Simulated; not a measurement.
# Simulated STM of 1T-GeCl2, 3 layers, AB, part 3 of 3

Aim: Tersoff-Hamann images and vacuum spectra of 1T-GeCl2, 3 layers, AB.

Plane-wave DFT, r2SCAN-D4, built-in PAW (the session's first sound run).

So far, ionisation energy, upper face (eV): step 3 (band densities for the images) 7.17.

### 4. Another functional: hamiltonian.xc = "lda"

This step: plane-wave DFT, LDA, built-in PAW; Tersoff-Hamann images, but for the change named below.

The geometry is kept and the functional is LDA; other changes against the main runs: but for the change named below files, cutoff 500 → 420 and no dispersion term, which doesn't act on the electrons.

The input, input.yaml:

```yaml
crystal:
  lattice:
    - [3.8812789989, 0.0, 0.0]
    - [-1.9406394995, 3.3612862122, 0.0]
    - [0.0, 0.0, 32.5760879894]
  atoms:
    - { symbol: Cl, position: [0.6666666667, 0.3333333333, 0.260927586] }
    - { symbol: Ge, position: [0.0, 0.0, 0.3065426727] }
    - { symbol: Cl, position: [0.3333333333, 0.6666666667, 0.3520288357] }
    - { symbol: Cl, position: [0.0, 0.0, 0.444309226] }
    - { symbol: Ge, position: [0.3333333333, 0.6666666667, 0.4898155645] }
    - { symbol: Cl, position: [0.6666666667, 0.3333333333, 0.5354072711] }
    - { symbol: Cl, position: [0.6666666667, 0.3333333333, 0.6479190243] }
    - { symbol: Ge, position: [0.0, 0.0, 0.6934742886] }
    - { symbol: Cl, position: [0.3333333333, 0.6666666667, 0.739072414] }
kpoints:
  mp_grid: { grid: [24, 24, 1] }
hamiltonian:
  xc: lda
scf:
  occupations: { method: fermi_dirac, width: 0.05 }
  convergence: { dr2_threshold: 1.0e-09 }
  n_extra_bands: 16
efield:
  axis: 3
  dipole_correction: true
  ramp_position: 0.97
  ramp_width: 0.06
output:
  band_densities: [{ e_range: [-1.5, 0] }, { e_range: [0, 1.5] }]
  write_potential: true
  write_density: true
  volumetric_format: npy
```

Run with:

```bash
$ dft run input.yaml --threads 4 --pin off --max-ram 6144MiB --backend cpu --events-out ev --progress --plain --runs-dir out
```

Numbers of over 12 decimals in the logs are rounded to 6 here.

What it wrote:

```text
[...]
Crystal: 9 atoms, lattice volume = 424.991 Å³
Basis set: ecut = 420 eV, 8413 PW (Γ)
Bands: 58, of which v1, the nominal top of the filled ones, is band 42 counted from 1 (41 counted from 0)
Symmetry: 6 space group operations
[...]
k-points: 61 of 576 (time reversal used)
[...]
SCF iter   1: F=—  HF=-18917.911208 eV  |F-HF|=—  |Δ(HF+E_count)|=         —  Δρ=4.26e-3  dr2=1.10e-1  ethr=1.77e-3  p=0.001 e·Å  D=4.64e-4 V/Å  ΔV_dip=-0.02 eV  dr2_dipole=2.10e-6  V_vac-E_F(+/−)=6.05/6.06 eV  ⟨swp⟩=9.6  Hψ=16644  notcnv=0  defer=37
[...]
SCF iter  11: F=-18917.878699 eV  HF=-18917.878699 eV  |F-HF|=7.64e-11  |Δ(HF+E_count)|=  4.55e-10  Δρ=1.07e-7  dr2=9.32e-11  ethr=1.19e-12  p=0.000 e·Å  D=6.28e-6 V/Å  ΔV_dip=-0.00 eV  dr2_dipole=9.19e-13  V_vac-E_F(+/−)=5.86/5.86 eV  ⟨swp⟩=11.2  Hψ=11080  notcnv=0
SCF 1 converged in 11 iterations: F = -18917.878699 eV  dr2 = 9.32e-11
[...]
SCF converged after 11 iterations
Free energy (F): -18917.878699 eV
[...]
Internal energy: -18917.878699 eV  (E = F + TS)
E sigma→0 (E₀):  -18917.878699 eV
Fermi energy:    -0.399428 eV
Dipole field:    D = 0.000007 V/Å  (p = 0.000017 e·Å, saw-weighted, corrected)
Work function:   Φ+ = 5.8573 eV   Φ− = 5.8575 eV
[...]
--- Band table (eV; the first three rows and the last of 61) ---
  k-point 0: bands = [... 38 lower, -3.2329, -2.5978, -2.2876, -2.0069, 0.7244, 0.7732, 0.8231, 2.2441, ... 12 higher]
  k-point 1: bands = [... 38 lower, -3.2146, -2.5059, -2.2321, -1.9778, 0.7886, 0.8355, 0.8832, 2.2100, ... 12 higher]
  k-point 2: bands = [... 38 lower, -3.1887, -2.3128, -2.1053, -1.9102, 0.9607, 1.0028, 1.0458, 2.1318, ... 12 higher]
  k-point 60: bands = [... 38 lower, -3.3326, -1.7515, -1.7398, -1.7352, 2.5990, 2.7677, 2.7791, 2.7877, ... 12 higher]
--- Band densities, each state counted as filled ---
  window                                       electrons  max residual (eV)  cut levels
  e_range: [-1.5, 0]                            2.854167             3.9e-6           0
  e_range: [0, 1.5]                             0.197917             4.3e-5           0
```

The job ended after 30 s (4 threads of Intel Xeon Platinum 8488C (Sapphire Rapids), shared host; peak memory 2 GiB; 2 min of CPU time).

This step gave:

```
gap on the k-mesh                          : 2.435 eV
dipole along the normal                    : 1.68e-5 e·Å
decay constant at -1.5 V                   : 1.546 Å⁻¹
corrugation at -1.5 V, setpoint from 3.5 Å : 0.4574 Å
decay constant at +1.5 V                   : 1.068 Å⁻¹
ionisation energy, upper face              : 7.169 eV
electron affinity, upper face              : 4.733 eV
```

Tip height over the top atom over a1 and a2. Constant current at the density 8.225e-07 e/Å^3, sample bias +1.5 V.

Values in Å, 12 rows by 16 columns, each cell a mean:
```
3.55 3.55 3.54 3.52 3.50 3.48 3.47 3.46 3.46 3.47 3.49 3.51 3.53 3.54 3.55 3.56
3.54 3.53 3.51 3.49 3.47 3.45 3.44 3.44 3.44 3.46 3.49 3.51 3.53 3.54 3.55 3.55
3.52 3.51 3.48 3.46 3.44 3.42 3.41 3.42 3.44 3.46 3.49 3.51 3.52 3.54 3.54 3.54
3.50 3.48 3.46 3.43 3.41 3.40 3.40 3.42 3.44 3.46 3.49 3.51 3.52 3.53 3.53 3.52
3.48 3.46 3.44 3.42 3.41 3.40 3.41 3.43 3.45 3.48 3.50 3.51 3.52 3.52 3.51 3.50
3.47 3.46 3.44 3.43 3.42 3.43 3.44 3.46 3.47 3.49 3.50 3.51 3.51 3.51 3.50 3.49
3.48 3.47 3.46 3.45 3.45 3.46 3.47 3.48 3.49 3.50 3.51 3.51 3.51 3.51 3.50 3.49
3.49 3.49 3.49 3.49 3.49 3.49 3.50 3.50 3.51 3.51 3.51 3.51 3.51 3.51 3.50 3.50
3.52 3.52 3.52 3.52 3.52 3.52 3.51 3.51 3.51 3.51 3.51 3.51 3.51 3.51 3.52 3.52
3.54 3.54 3.54 3.53 3.53 3.53 3.52 3.51 3.51 3.51 3.51 3.51 3.52 3.52 3.53 3.53
3.55 3.55 3.55 3.54 3.53 3.52 3.51 3.51 3.50 3.50 3.50 3.51 3.52 3.53 3.54 3.55
3.56 3.56 3.55 3.54 3.52 3.51 3.50 3.49 3.48 3.49 3.50 3.51 3.52 3.54 3.55 3.56
```
Columns: a1 from 0 to 0.963; rows upwards: a2 from 0 to 0.963.

The gap is 2.44 eV, with the valence edge 7.17 eV and the conduction edge 4.73 eV under the upper vacuum level.

### 5. Another functional: hamiltonian.xc = "pbe"

This step: plane-wave DFT, PBE, built-in PAW; Tersoff-Hamann images, but for the change named below.

The geometry is kept and the functional is PBE; other changes against the main runs: but for the change named below files, cutoff 500 → 420 and no dispersion term, which doesn't act on the electrons.

input.yaml: that of step 4 with these lines changed.

```diff
@@ -18,3 +18,3 @@
 hamiltonian:
-  xc: lda
+  xc: pbe
 scf:
```

What it wrote:

```text
[...]
Crystal: 9 atoms, lattice volume = 424.991 Å³
Basis set: ecut = 420 eV, 8413 PW (Γ)
Bands: 58, of which v1, the nominal top of the filled ones, is band 42 counted from 1 (41 counted from 0)
Symmetry: 6 space group operations
[...]
k-points: 61 of 576 (time reversal used)
[...]
SCF iter   1: F=—  HF=-19368.818141 eV  |F-HF|=—  |Δ(HF+E_count)|=         —  Δρ=1.12e-3  dr2=9.93e-3  ethr=1.77e-3  p=0.001 e·Å  D=4.64e-4 V/Å  ΔV_dip=-0.02 eV  dr2_dipole=1.68e-6  V_vac-E_F(+/−)=5.70/5.71 eV  ⟨swp⟩=9.7  Hψ=16686  notcnv=0  defer=33
[...]
SCF iter  10: F=-19368.819039 eV  HF=-19368.819039 eV  |F-HF|=1.24e-10  |Δ(HF+E_count)|=   2.48e-9  Δρ=1.89e-7  dr2=2.27e-10  ethr=1.19e-12  p=0.000 e·Å  D=1.41e-5 V/Å  ΔV_dip=-0.00 eV  dr2_dipole=8.47e-13  V_vac-E_F(+/−)=5.54/5.54 eV  ⟨swp⟩=11.5  Hψ=11208  notcnv=0
SCF 1 converged in 10 iterations: F = -19368.819039 eV  dr2 = 2.27e-10
[...]
SCF converged after 10 iterations
Free energy (F): -19368.819039 eV
[...]
Internal energy: -19368.819039 eV  (E = F + TS)
E sigma→0 (E₀):  -19368.819039 eV
Fermi energy:    -0.053166 eV
Dipole field:    D = 0.000013 V/Å  (p = 0.000031 e·Å, saw-weighted, corrected)
Work function:   Φ+ = 5.5437 eV   Φ− = 5.5441 eV
[...]
--- Band table (eV; the first three rows and the last of 61) ---
  k-point 0: bands = [... 38 lower, -3.0208, -2.2975, -2.0081, -1.7387, 1.1608, 1.2054, 1.2506, 2.6001, ... 12 higher]
  k-point 1: bands = [... 38 lower, -3.0053, -2.2144, -1.9566, -1.7116, 1.2215, 1.2644, 1.3075, 2.5705, ... 12 higher]
  k-point 2: bands = [... 38 lower, -2.9824, -2.0349, -1.8372, -1.6479, 1.3851, 1.4237, 1.4622, 2.5026, ... 12 higher]
  k-point 60: bands = [... 38 lower, -3.1224, -1.4867, -1.4777, -1.4721, 2.9678, 3.1285, 3.1372, 3.1409, ... 12 higher]
--- Band densities, each state counted as filled ---
  window                                       electrons  max residual (eV)  cut levels
  e_range: [-1.5, 0]                            1.354167             3.2e-6           0
  e_range: [0, 1.5]                             0.177083             5.0e-5           0
```

Elapsed: 29 s, on 4 threads; peak memory 2 GiB; 1.9 min of CPU time.

Numbers from this step:

| Item | Value |
| --- | --- |
| gap on the k-mesh | 2.612 eV |
| dipole along the normal | 3.10e-5 e·Å |
| decay constant at -1.5 V | 1.527 Å⁻¹ |
| corrugation at -1.5 V, setpoint from 3.5 Å | 0.5491 Å |
| decay constant at +1.5 V | 1.016 Å⁻¹ |
| ionisation energy, upper face | 6.942 eV |
| electron affinity, upper face | 4.330 eV |

Tip height over the top atom over a1 and a2. Constant current at the density 9.793e-07 e/Å^3, sample bias +1.5 V.

Ten even steps from '_' (3.41 Å) to '@' (3.55 Å):
```
@@@@@@@@%%%%##****++++==========++++****##%%%%@@@@@@@@
@@@@@@%%%%##****++====--------====++****##%%%%@@@@@@@@
@@@@%%%%##****++==------::------==++****##%%%%@@@@@@@@
@@%%%%##****++==--::::::::::::--==++****##%%%%@@@@@@@@
%%%%##****++==--::::......::::--==++****##%%%%%%@@@@%%
%%##****++==--::....____....::--==++****##%%%%%%%%%%%%
##****++==--::....______....::--==++****##%%%%%%%%%%%%
****++==--::....________....::--==++****####%%%%%%####
**++==--::::..__________..::::--==++**################
++++==--::..____________..::--==++++**##############**
++==----::..__________..::----==++****############****
++==--::::............::::--==++++****##########****++
====----::::......::::----====++******########******++
====----::::::::::::----====++++******######******++++
++====--------------====++++++********####********++++
++++================++++++**********######**********++
++++++++++++++++++++++**************####**************
********************************##########************
******************####################################
##################################**##################
%%%%%%%%%%%%%%%%##############********##############%%
%%%%%%%%%%%%%%%%%%##########**********##########%%%%%%
@@@@@@@@@@%%%%%%%%########************########%%%%%%%%
@@@@@@@@@@@@%%%%%%######**************######%%%%%%@@@@
@@@@@@@@@@@@%%%%######******++++******######%%%%@@@@@@
@@@@@@@@@@%%%%%%####****++++++++++****####%%%%%%@@@@@@
@@@@@@@@@@%%%%##****++++++====++++++****##%%%%@@@@@@@@
```
Columns: a1 from 0 to 0.963; rows upwards: a2 from 0 to 0.963.

The gap is 2.61 eV, with the valence edge 6.94 eV and the conduction edge 4.33 eV under the upper vacuum level.

### 6. Varying the input

This step: plane-wave DFT, r2SCAN-D4, built-in PAW; Tersoff-Hamann images.

A run with a changed input: it repeats the earlier run that gave the images with kpoints.mp_grid.grid from [24, 24, 1] to [6, 6, 1]; its output block differs too.

input.yaml: that of step 5 with these lines changed.

```diff
@@ -16,5 +16,6 @@
 kpoints:
-  mp_grid: { grid: [24, 24, 1] }
+  mp_grid: { grid: [6, 6, 1] }
 hamiltonian:
-  xc: pbe
+  xc: r2scan
+  dispersion: d4
 scf:
```

What it wrote:

```text
[...]
Crystal: 9 atoms, lattice volume = 424.991 Å³
Basis set: ecut = 500 eV, 10721 PW (Γ), exchange–correlation on 120×120×960 points (64 copies of the dense FFT grid, shifted against one another)
Bands: 58, of which v1, the nominal top of the filled ones, is band 42 counted from 1 (41 counted from 0)
Symmetry: 6 space group operations
[...]
k-points: 7 of 36 (time reversal used)
[...]
SCF iter   1: F=—  HF=-19417.654443 eV  |F-HF|=—  |Δ(HF+E_count)|=         —  Δρ=3.40e-3  dr2=3.04e-2  dr2_τ=1.64e-2  ethr=1.77e-3  p=0.001 e·Å  D=4.66e-4 V/Å  ΔV_dip=-0.02 eV  dr2_dipole=2.36e-6  V_vac-E_F(+/−)=5.81/5.83 eV  ⟨swp⟩=8.6  Hψ=1878  notcnv=0  defer=4
[...]
SCF iter  13: F=-19417.691013 eV  HF=-19417.691013 eV  |F-HF|=4.73e-11  |Δ(HF+E_count)|=  2.36e-10  Δρ=8.77e-8  dr2=1.38e-10  dr2_τ=2.25e-12  ethr=1.00e-12  p=0.000 e·Å  D=6.88e-6 V/Å  ΔV_dip=-0.00 eV  dr2_dipole=2.35e-11  V_vac-E_F(+/−)=5.66/5.66 eV  ⟨swp⟩=3.4  Hψ=1044  notcnv=0
SCF 1 converged in 13 iterations: F = -19417.691013 eV  dr2 = 1.38e-10
[...]
SCF converged after 13 iterations
[...]
Free energy (F): -19417.691013 eV
[...]
Internal energy: -19417.691013 eV  (E = F + TS)
E sigma→0 (E₀):  -19417.691013 eV
Fermi energy:    -0.176654 eV
Dipole field:    D = 0.000002 V/Å  (p = 0.000006 e·Å, saw-weighted, corrected)
Work function:   Φ+ = 5.6630 eV   Φ− = 5.6631 eV
[...]
--- Band table (eV; the first three rows and the last of 7) ---
  k-point 0: bands = [... 38 lower, -3.4173, -2.5247, -2.2388, -1.9687, 1.2315, 1.2762, 1.3149, 2.6071, ... 12 higher]
  k-point 1: bands = [... 38 lower, -3.3700, -1.9523, -1.8613, -1.7777, 1.8211, 1.8871, 1.9453, 2.5668, ... 12 higher]
  k-point 2: bands = [... 38 lower, -3.4176, -2.1078, -2.0132, -1.9334, 2.0445, 2.1907, 2.3259, 3.2362, ... 12 higher]
  k-point 6: bands = [... 38 lower, -3.5267, -1.7192, -1.7106, -1.7042, 3.0569, 3.2210, 3.2348, 3.2370, ... 12 higher]
--- Band densities, each state counted as filled ---
  window                                       electrons  max residual (eV)  cut levels
  e_range: [-1.5, 0]                            0.000000                  -           0
  e_range: [0, 1.5]                             0.166667             1.7e-6           0
```

Elapsed: 11 s, on 4 threads; peak memory 1.7 GiB.

| quantity | this run | earlier run | difference |
| --- | --- | --- | --- |
| ionisation energy, upper face (eV) | 7.191 | 7.171 | 0.020 |
| electron affinity, upper face (eV) | 4.255 | 4.255 | 2.2e-4 |
| gap on the k-mesh (eV) | 2.936 | 2.916 | 0.019 |
| decay constant at +1.5 V (Å⁻¹) | 1.036 | 1.034 | 0.0019 |
| corrugation at +1.5 V, setpoint from 3.5 Å (Å) | 0.2188 | 0.2165 | 0.0023 |

What moves beyond 0.01 in its unit (for the dipole 0.5 % and 5e-5 e·Å, for corrugations under 0.1 Å a tenth of their size): ionisation energy, upper face (+0.0196 eV) and gap on the k-mesh (+0.0194 eV).

The change shows in the results, which are not taken further.

### 7. The same run with other settings

An input spoilt on purpose, to show how the run answers: it repeats the earlier run that gave the images with kpoints.mp_grid.grid from [24, 24, 1] to [24, 23, 2], and scf.max_iter set to 75; its output block differs too.

input.yaml: that of step 6 with these lines changed.

```diff
@@ -16,3 +16,3 @@
 kpoints:
-  mp_grid: { grid: [6, 6, 1] }
+  mp_grid: { grid: [24, 23, 2] }
 hamiltonian:
@@ -24,2 +24,3 @@
   n_extra_bands: 16
+  max_iter: 75
 efield:
```

What it wrote:

```text
Warning: crystal.symmetry: narrowed to the stabiliser of the k-point mesh — unitary ops 6 → 1; excluded 5 operations that carry a point of the 24×23×2 mesh (shift [0, 0, 0]) off the mesh (the run samples exactly the mesh kpoints.mp_grid names, as under crystal.symmetry.detect: false, and its converged state has the mesh's symmetry, not the crystal's; ε∞, the Born charges and the force constants of a linear response (`dielectric:` by the response, `phonons.method: dfpt`) are averaged over those of the crystal's operations that the state keeps within a tolerance, where `mesh_tensors`, `unaveraged_element` or `gamma_mean_max_change_ev_ang2` stands beside them; [rest of the remark cut]
scf.n_extra_bands = 16 over 42 filled bands (N_el = 84.0): the run solves 58 bands
Engine: dft, x86_64-unknown-linux-gnu
Pseudopotentials: kind: paw
Pseudopotential: Cl, paw, valence charge 7, recommended cutoff 500 eV (meta_gga), Cl.paw
Pseudopotential: Ge, paw, valence charge 14, recommended cutoff 500 eV (meta_gga), Ge.paw
Functional definition: r2SCAN
  parameter k0 = 0.174
  parameter k1 = 0.065
  parameter a1 = 4.9479
  exchange = r2scan_x(k0 = k0, k1 = k1, a1 = a1)
  correlation = r2scan_c
name one with --spill-dir DIR, on a local disk that has 1.11 GiB free on top of a fifth of its size, which is kept free (a 1 TiB disk: 205.91 GiB free)
with nothing else changed it takes a maximum of at least 6.19 GiB, with nothing to spare, and 6.81 GiB leaves up to a tenth: --max-ram 6.81GiB where that set the maximum, else more of the term that did, and with no share typed, where 6.81 GiB is over 0.88 of the host's memory or its container's limit, a share of 0.88 or more that holds the maximum too (--max-ram-frac F), where one does; The budget is ten elevenths of [...]
```

It took 8.1 s on 4 threads; peak memory 0.63 GiB.

The program refused the input before any cycle.

The fault put into the input: a mesh that breaks the symmetry.

### 8. What came out

```yaml
ionisation_energy_upper_face: 7.17 eV
filled_states_sample_bias_minus_2p5_v_setpoint_the_mean_density_at_3p5_a: corrugation 0.25 Å, highest over Cl
empty_states_sample_bias_plus_1p5_v_setpoint_the_mean_density_at_3p5_a: corrugation 0.22 Å, highest over Ge
empty_states_sample_bias_plus_2p5_v_setpoint_the_mean_density_at_3p5_a: corrugation 0.14 Å, highest over Cl
```

**Reading.** The bright spots lie over Cl in the filled states and over Ge or, by bias and height, over Cl in the empty states, with corrugations from 0.14 to 0.25 Å. Between 3 and 5 Å the density falls as exp(−2κz) with κ from 1.03 to 1.52 Å⁻¹, so the current drops by a factor of 7.9 to 21 per ångström. Biases count from the Fermi level of the run, which lies in the gap, so windows that don't reach a band edge give no image. The Tersoff-Hamann model takes an s-wave tip and leaves out forces between tip and sample. Spin-orbit coupling is left out.

[Logs are printed without paths, hosts, clocks, repeated set-up lines and the standing remarks that a program may print on its own settings, such as how far it seeks lower states.]

[Hosts, paths, dates, database ids (printed as entryN), source tags and the programs' standing remarks are cut or masked in the printed files.]
